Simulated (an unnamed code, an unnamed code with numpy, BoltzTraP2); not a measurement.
**What limits the mobility in Sr2TeSe (invented, alpha-NaFeO2 type)**

Aim: how strongly do carriers in Sr2TeSe (invented, alpha-NaFeO2 type) couple to the lattice, and what mobility can be expected? The cell was relaxed beforehand at this level; its volume lies 2.0 % under that of the starting entry.

Main program and level: unnamed code; DFT PBE, scalar-relativistic, plane waves, PAW.

## Step 1: The structure

It takes space group R-3m (No. 166, trigonal). Conventional cell: a = 4.594 Å, b = 4.594 Å, c = 22.605 Å, α = 90.00°, β = 90.00°, γ = 120.00°. Nearest to Se lie 6 Sr at 3.19 Å. Nearest to Te lie 6 Sr at 3.32 Å. Sr has 3 Se at 3.19 Å and 3 Te at 3.32 Å nearest. Farther neighbours and most contacts between anions are not listed.

## Step 2: Tight relaxation

The runs that follow take small differences, which need a base closer to rest than an ordinary relaxation gives.

File input.yaml:

```yaml
crystal:
  lattice:
    - [2.2970300085, 1.3261908938, 7.5351103158]
    - [-2.2970300085, 1.3261908938, 7.5351103158]
    - [0.0, -2.6523817875, 7.5351103158]
  atoms:
    - { symbol: Se, position: [1.0, 0.0, 0.0] }
    - { symbol: Te, position: [0.5, 0.5, 0.5] }
    - { symbol: Sr, position: [0.2550048607, 0.2550048607, 0.2550048607] }
    - { symbol: Sr, position: [0.7449951393, 0.7449951393, 0.7449951393] }
kpoints:
  mp_grid: { grid: [9, 9, 9] }
hamiltonian:
  xc: pbe
scf:
  occupations: { method: fixed }
output:
  forces: true
  stress: true
  eigenvalues: true
relax:
  adjacent_minimum: "off"
  f_tol: 0.001
  max_steps: 60
  cell: { stress_tol: 0.01 }
```

The run is started by

```bash
> dft run input.yaml --threads 2 --pin off --max-ram 5120MiB --backend cpu --events-out ev --progress --plain --runs-dir out
```

Numbers of over 12 decimals in the logs are rounded to 6 here.

The program printed:

```text
[...]
cell:  # Å, volume = 137.7253 Å³
    - [2.297030, 1.326191, 7.535110]
    - [-2.297030, 1.326191, 7.535110]
    - [0.0, -2.652382, 7.535110]
  atoms:
    - { symbol: Se, position: [1.000000, 0.0, -5.551115123125783e-17] }
    - { symbol: Te, position: [0.5, 0.5, 0.5] }
    - { symbol: Sr, position: [0.255005, 0.255005, 0.2550048607] }
    - { symbol: Sr, position: [0.7449951393, 0.7449951393, 0.744995] }
[key lines of the parts left out:]
SCF converged after 6 iterations
Free energy (F): -19545.063191 eV
Fermi energy:    6.611460 eV
P = ⅓ Tr σ = -0.0030 GPa (-0.030 kbar)
```

The job ended after 6.9 s (2 threads of AMD EPYC 9R45, shared host; peak memory 0.66 GiB; 13 s of CPU time).

Little changed from the start: no atom moved by 0.005 Å and no cell edge by 0.1 %.

Numbers from this step:

| Quantity | Value |
| --- | --- |
| free energy | -19545.0632 eV |
| pressure | -0.002988 GPa |
| energy per atom | -4886.2658 eV |
| volume per atom | 34.43 Å³ |
| VBM k | 0, 0, 0 |
| CBM k | 0.1111, -0.4444, -0.4444 |
| gap on the ground-state mesh | 1.858 eV |
| direct gap on the ground-state mesh | 2.473 eV |

## Step 3: Effective masses

The curvature is taken from levels at small steps around each extremum, in 13 directions and at two step lengths.

input.yaml, the sections that differ from step 2:

```yaml
scf:
  occupations: { method: gaussian, width: 0.01 }
  n_extra_bands: 10
output:
  eigenvalues: true
  eigenstates:
    kpoints:
      - [0.0, -0.5, -0.5]
      - [0.002924669, -0.502924669, -0.5]
      - [0.001688559, -0.498311441, -0.503377117]
      - [0.009594, -0.490406, -0.490406]
      - [0.003262045, -0.500874062, -0.502387983]
      - [0.000874062, -0.503262045, -0.497612017]
      - [0.008852036, -0.495284071, -0.493216017]
      - [-0.004715929, -0.508852036, -0.506783983]
      [... 151 more points cut here ...]
checkpoint:
  read: start.run
  write: ck
  compress: false
  write_wavefunctions: false
  write_every: 100000
# crystal, kpoints, hamiltonian: as in step 2
# relax: removed
```

The program printed:

```text
Warning: checkpoint.read: basis.xc_grid differs: saved 2, current 1 (points along each axis for each point of the dense box; where the key is left out runs that use forces, runs that use the stress, dielectric runs by a finite field, finite-displacement phonons, runs of phonons.displacement_patterns under a GGA or a meta-GGA, phonons by method: dfpt, dielectric runs by the response, runs on support functions, runs on [...]
[...]
--- Band table (eV; the first three rows and the last of 85) ---
  k-point 0: bands = [... 22 lower, 5.2583, 6.4092, 6.6115, 6.6115, 9.1121, 10.0857, 10.0916, 10.0916, ... 6 higher]
  k-point 1: bands = [... 22 lower, 5.2635, 6.0833, 6.2990, 6.4991, 9.4972, 9.9599, 10.3528, 10.3711, ... 6 higher]
  k-point 2: bands = [... 22 lower, 5.2717, 5.3781, 5.9896, 6.2632, 9.6846, 10.1011, 10.7667, 10.9583, ... 6 higher]
  k-point 84: bands = [... 22 lower, 5.3985, 5.5553, 6.1024, 6.2470, 9.7393, 10.0692, 10.7268, 10.7415, ... 6 higher]
[key lines of the parts left out:]
SCF converged after 3 iterations
Free energy (F): -19545.063204 eV
Fermi energy:    7.540639 eV
```

It took 6.8 s on 2 threads; peak memory 0.7 GiB.

Numbers from this step:

```yaml
gap: 1.825 eV
least_direct_gap_at_the_extrema: 2.450 eV
```

Principal masses from central differences at 0.008 and 0.03 1/Å; none where several bands meet, where no mass tensor could be fitted or where the gap at the point is too small for a parabola. Band extrema:

```csv
band,point,k1,k2,k3,valleys in the zone,degeneracy,E - E_VBM (eV),direct gap there (eV),m1 (m_e),m2 (m_e),m3 (m_e),DOS mass of one valley (m_e),conductivity mass (m_e),non-parabolicity (1/eV)
conduction,F,0,-0.5,-0.5,3,1,1.825,2.45,0.273,0.283,1.3,0.465,0.376,-
conduction,Γ,0,0,0,1,1,2.501,2.501,0.193,0.22,0.22,0.211,0.21,-
valence,Γ,0,0,0,1,2,0,2.501,-,-,-,-,-,-
```

The refined gap is 1.825 eV, 34 meV under the value on the ground-state mesh, which misses an extremum. Spin–orbit coupling is left out, and with these heavy atoms it can move the edges and change the masses.

## Step 4: Deformation potentials

Levels of different cells share no zero. Differences between bands need none; single edges are taken against a deep semicore band.

This step: DFT PBE, scalar-relativistic, plane waves, PAW (unnamed code with numpy post-processing).

Numbers from this step:

| Property | Result |
| --- | --- |
| modulus for uniform scaling (Voigt) | 36.3 GPa |
| conduction volume potential | 1.305 eV, from the deepest semicore band |
| valence volume potential | -1.116 eV, from the deepest semicore band |
| longitudinal constants | 65.1, 65.1, 60.2 GPa, along x, y and z of the run's Cartesian frame, ions relaxed |
| effective acoustic potentials | 1.42, 2.37 eV, electrons and holes, as the scattering model takes them: the volume part, with a shear part where a uniaxial potential or b and d were obtained; below cubic symmetry the r.m.s. over the strain directions that were run, each counted once |
| bulk modulus | 36.3 GPa |
| volume deformation potential of the gap | 2.422 eV, dE_gap/dlnV |
| pressure coefficient of the gap | -66.9 meV/GPa |

Central differences at +-0.005; hydro per unit volume strain; mean over a degenerate set; potential at the nuclei: smooth potential under a Gaussian of 0.2 Å, mean over atoms; neither reference gives absolute potentials. Deformation, by row:

```csv
strain,band,point,kx (Å⁻¹),ky (Å⁻¹),kz (Å⁻¹),"dE/d(strain), from the electrostatic potential at the nuclei (eV)",the same from the deepest semicore band (eV),lowest branch less the mean (eV),highest branch less the mean (eV)
hydro,conduction,F,0.684,0.395,-0.278,-,1.305,-,-
hydro,conduction,Γ,0,0,0,-,-4.859,-,-
hydro,valence,Γ,0,0,0,-,-1.116,0,0
xx,conduction,F,0.684,0.395,-0.278,-,1.237,-,-
xx,conduction,F,0,-0.79,-0.278,-,0.931,-,-
xx,conduction,Γ,0,0,0,-,-4.736,-,-
xx,valence,Γ,0,0,0,-,-2.348,-1.922,1.922
zz,conduction,F,0.684,0.395,-0.278,-,1.645,-,-
zz,conduction,Γ,0,0,0,-,-5.129,-,-
zz,valence,Γ,0,0,0,-,1.425,0,0
```

One per cent more volume, by uniform scaling, moves the gap of 1.82 eV by +24 meV.

## Step 5: Zone-centre phonons and dielectric response

The response to fields and displacements at Γ gives ε∞, the Born charges and the optical modes.

This step: DFT PBE, scalar-relativistic, plane waves, PAW (unnamed code).

input.yaml, the sections that differ from step 3:

```yaml
scf:
  occupations: { method: fixed }
output:
  eigenvalues: true
phonons:
  method: dfpt
  dielectric: true
  rigid_motions: translations
# crystal, kpoints, hamiltonian: as in step 3
# checkpoint: removed
```

The program printed:

```text
[...]
Crystal: 4 atoms, lattice volume = 137.725 Å³
Basis set: ecut = 420 eV, 2713 PW (Γ), exchange–correlation on 108×108×108 points (8 copies of the dense FFT grid, shifted against one another)
Bands: 32, of which v1, the nominal top of the filled ones, is band 26 counted from 1 (25 counted from 0)
Symmetry: 12 space group operations
k-points: 205 of 729 (irreducible under 2 space group operations, time reversal used)
[...]
optical modes at Γ + LO–TO along q̂ = [1.0000, 0.0000, 0.0000]:
      ω (cm⁻¹)  modes    IR ((D/Å)²/amu)
[...]
optical modes at Γ + LO–TO along q̂ = [0.0000, 1.0000, 0.0000]:
      ω (cm⁻¹)  modes    IR ((D/Å)²/amu)
[...]
optical modes at Γ + LO–TO along q̂ = [0.0000, 0.0000, 1.0000]:
      ω (cm⁻¹)  modes    IR ((D/Å)²/amu)
[...]
117.89      2            11.6068
        121.10      1             0.0134
        151.42      1             0.0000
        175.20      1             5.9221
[key lines of the parts left out:]
SCF converged after 9 iterations
Free energy (F): -19545.063191 eV
Fermi energy:    6.611460 eV
```

Run time: 4.6 min. Hardware: 2 threads; peak memory 3.7 GiB; 9.1 min of CPU time.

Numbers from this step:

```yaml
point_group: -3m
```

ε∞:

```
5.62 0.00 0.00
0.00 5.62 0.00
0.00 0.00 5.59
```

ε₀ (ions relaxed, fixed cell):

```
12.17  0.00  0.00
 0.00 12.17  0.00
 0.00  0.00 12.07
```

Born charge (rows field, columns displacement) (e), principal values of the symmetric part by kind of site:

```csv
atom,atoms with these values,low,middle,high,mean
Se1,1,-2.51,-2.50,-2.50,-2.50
Te2,1,-2.35,-2.31,-2.31,-2.32
Sr3,2,2.41,2.41,2.43,2.41
```

In full for Te2:

```
-2.31  0.00  0.00
 0.00 -2.31  0.00
 0.00  0.00 -2.35
```

No LO-TO term; unit eigenvectors of the mass-weighted matrix. The modes at Γ (shares of kinetic energy by element, %):

```csv
mode,frequency (cm⁻¹),symmetry,Se %,Te %,Sr %
1,0.0,-,21,33,46
2,0.0,-,21,33,46
3,0.0,-,21,33,46
4,90.7,Eg,0,0,100
5,90.7,Eg,0,0,100
6,92.5,Eu,41,55,4
7,92.5,Eu,41,55,4
8,116.9,-,0,56,44
9,117.9,-,38,12,50
10,117.9,-,38,12,50
11,123.5,A2u,79,11,10
12,151.4,A1g,0,0,100
```

Displacements in mode 4 (90.7 cm⁻¹), the largest set to 1:
```
Se1  0.00  0.00  0.00
Te2  0.00  0.00  0.00
Sr3  0.02 -1.00  0.00
Sr4 -0.02  1.00  0.00
```

Displacements in mode 12 (151.4 cm⁻¹), the largest set to 1:
```
Se1  0.00  0.00  0.00
Te2  0.00  0.00  0.00
Sr3  0.00  0.00  1.00
Sr4  0.00  0.00 -1.00
```

The ions raise the dielectric constant from 5.61 to 12.1, as means over the axes. At Γ itself the modes leave out the LO-TO term; with it the longitudinal polar modes lie above their transverse partners.

## Step 6: Models fed with these numbers

The masses and dielectric data now enter closed formulas: Feynman's polaron for polar coupling, and, with the potentials and the stiffness, relaxation times for acoustic, polar and impurity scattering.

This step: DFT PBE, scalar-relativistic, plane waves, PAW (unnamed code with numpy post-processing).

This step gave:

| Quantity | Value |
| --- | --- |
| electron hydrogenic level | 34.8 meV, effective-mass donor or acceptor, conductivity mass and static constant |
| electron bohr radius | 17.1 Å |
| Fröhlich estimate of the gap shift | -78.4 meV, zero-point, weak-coupling estimate |

Parabolic valleys; elastic rates added, polar scattering with in-scattering (Rode's ladder). Electrons at 300 K, model:

```csv
n = N_ionised (cm^-3),mobility (cm²/Vs),|S| (uV/K),conductivity (S/cm),power factor (uW/cm K²)
1.00e15,66.7,1086,0.0107,0.0126
1.00e16,66.5,888,0.106,0.0841
1.00e17,65.1,692,1.04,0.5
1.00e18,60.4,501,9.68,2.43
1.00e19,55,311,88.1,8.53
1.00e20,57.3,135,917,16.8
```

Parabolic valleys; elastic rates added, polar scattering with in-scattering (Rode's ladder). Holes at 300 K, model:

```csv
n = N_ionised (cm^-3),mobility (cm²/Vs),|S| (uV/K),conductivity (S/cm),power factor (uW/cm K²)
1.00e15,29,1101,0.00464,0.00563
1.00e16,28.9,903,0.0463,0.0377
1.00e17,28.4,706,0.455,0.227
1.00e18,26.7,515,4.28,1.13
1.00e19,24.2,325,38.8,4.11
1.00e20,24.6,148,394,8.58
```

Isotropic Froehlich model, one effective LO mode; binding, v, w, mass and radius near 0 K, while the mobility takes v and w at 300 K. Polarons, by row:

```csv
carrier,Froehlich alpha,alpha hw (meV),Feynman binding energy (meV),v,w,model mass v²/w² (band masses),radius (Å),Hellwarth mobility at 300 K (cm²/Vs)
electron,1.64,35.4,36.3,3.14,2.72,1.33,38.1,47.7
hole,2,43,44.4,3.2,2.67,1.43,28.3,19.8
```

300 K, model. Table of mobility by carriers; values in cm²/Vs:

```csv
carriers (cm^-3),"electron, mobility","hole, mobility"
1.0e15,66.7,29
1.0e16,66.5,28.9
1.0e17,65.1,28.4
1.0e18,60.4,26.7
1.0e19,55,24.2
1.0e20,57.3,24.6
```

Models at n = N_ionised = 1e16 cm^-3; no intervalley or optical deformation scattering. Electron mobility against temperature; values in cm²/Vs:

```csv
temperature (K),Hellwarth polaron,acoustic,polar optical,impurity,total
100,163,83800,481,15400,432
150,88.4,45600,175,24800,169
200,65.3,29600,107,35000,105
300,47.7,16100,67.1,57700,66.5
400,40,10500,53.8,82800,53.3
500,35.4,7500,46.8,1.1e5,46.3
700,29.9,4530,38.9,1.7e5,38.4
```

Models at n = N_ionised = 1e16 cm^-3; no intervalley or optical deformation scattering. Hole mobility against temperature; values in cm²/Vs:

```csv
temperature (K),Hellwarth polaron,acoustic,polar optical,impurity,total
100,66.2,9000,212,9420,191
150,36,4900,77.1,15300,74
200,26.8,3180,46.9,21700,45.7
300,19.8,1730,29.6,35900,28.9
400,16.7,1130,23.7,51700,23
500,14.9,805,20.6,68800,19.9
700,12.7,486,17.1,1.1e5,16.3
```

Formulas: α = (e²/4πε₀ħ)(1/ε∞ − 1/ε₀)√(m/2ħω) with the density-of-states mass of one valley; Feynman's variational v and w at temperature (Ōsaka), with Hellwarth's mobility on the conductivity mass; acoustic rate ∝ D² kT g(E)/C; Brooks–Herring impurities; elastic rates added at each energy, and the polar term solved with its in-scattering on Rode's ladder of energies E ± ħω; hydrogenic level 13.6 eV · m/ε₀² on the conductivity mass. The relaxation-time rows were computed again from the same inputs, since a first pass had left out the in-scattering and read low.

The models took:

| Quantity | Value |
| --- | --- |
| masses from | DFT PBE, scalar-relativistic, plane waves, PAW  |
| coupling from | DFT PBE, scalar-relativistic, plane waves, PAW  |
| ε∞ | 5.612  |
| ε static | 12.14  |
| LO energy | 21.53 meV, effective (Hellwarth-Biaggio B) |
| longitudinal modulus | 63.5 GPa |
| potential reference | deepest semicore band  |
| electron DOS mass | 0.465 m_e, one valley and band |
| electron conductivity mass | 0.376 m_e |
| electron valleys or bands | 3  |
| electron deformation potential | 1.42 eV (0.5 at least) |
| hole DOS mass | 0.687 m_e, one valley and band |
| hole conductivity mass | 0.7 m_e |
| hole valleys or bands | 2  |
| hole deformation potential | 2.37 eV (0.5 at least) |

## Step 7: Summary of results

| Quantity | Value |
| --- | --- |
| electron polaron | α = 1.64, binding 36.3 meV, Hellwarth mobility (polar modes) 47.7 cm²/Vs at 300 K |
| hole polaron | α = 2, binding 44.4 meV, Hellwarth mobility (polar modes) 19.8 cm²/Vs at 300 K |
| electron mobility, model, 300 K, 1e17 cm⁻³ | 65.1 cm²/Vs |
| hole mobility, model, 300 K, 1e17 cm⁻³ | 28.4 cm²/Vs |
| electron hydrogenic level | 34.8 meV, effective-mass donor or acceptor, conductivity mass and static constant |
| electron bohr radius | 17.1 Å |
| Fröhlich estimate of the gap shift | -78.4 meV, zero-point, weak-coupling estimate |

The relaxation-time mobilities include in-scattering, computed again from the inputs after a first pass without it. Both carriers couple with intermediate strength, and form large polarons of raised mass. The continuum model cannot tell whether a carrier traps itself on a few atoms, as holes do in many halides and oxides. Two models stand side by side: the polaron model dresses the carrier and counts polar modes alone, while the relaxation-time model keeps the bare mass and adds acoustic and impurity scattering, so their mobilities need not agree. Hellwarth's formula also reads low where kT is well under the phonon energy, by about 3kT/2ħω. For electrons at 300 K and 1e16 cm⁻³ the polar optical scattering limits the model's mobility. For holes at 300 K and 1e16 cm⁻³ the polar optical scattering limits the model's mobility. The masses differ strongly by direction, which one averaged mobility hides. These are closed-form models on parabolic, isotropic bands, good for trends. They leave out intervalley, optical deformation and piezoelectric scattering, so where polar coupling is weak the mobilities can be several times too high, for holes up to ten times. Semilocal functionals usually give gaps that are too small, and light masses that are too light along with them. Spin–orbit coupling is left out, which can shift and split bands of the heavier elements. The structure was built on a prototype and is not known to exist; its stability against other structures was not tested.

[Launcher and loader lines and one remark on files are left out of these logs.]

[Logs are printed without paths, hosts, clocks, repeated set-up lines and the standing remarks that a program may print on its own settings, such as how far it seeks lower states.]

[Hosts, paths, dates, database ids (printed as entryN), source tags and the programs' standing remarks are cut or masked in the printed files.]
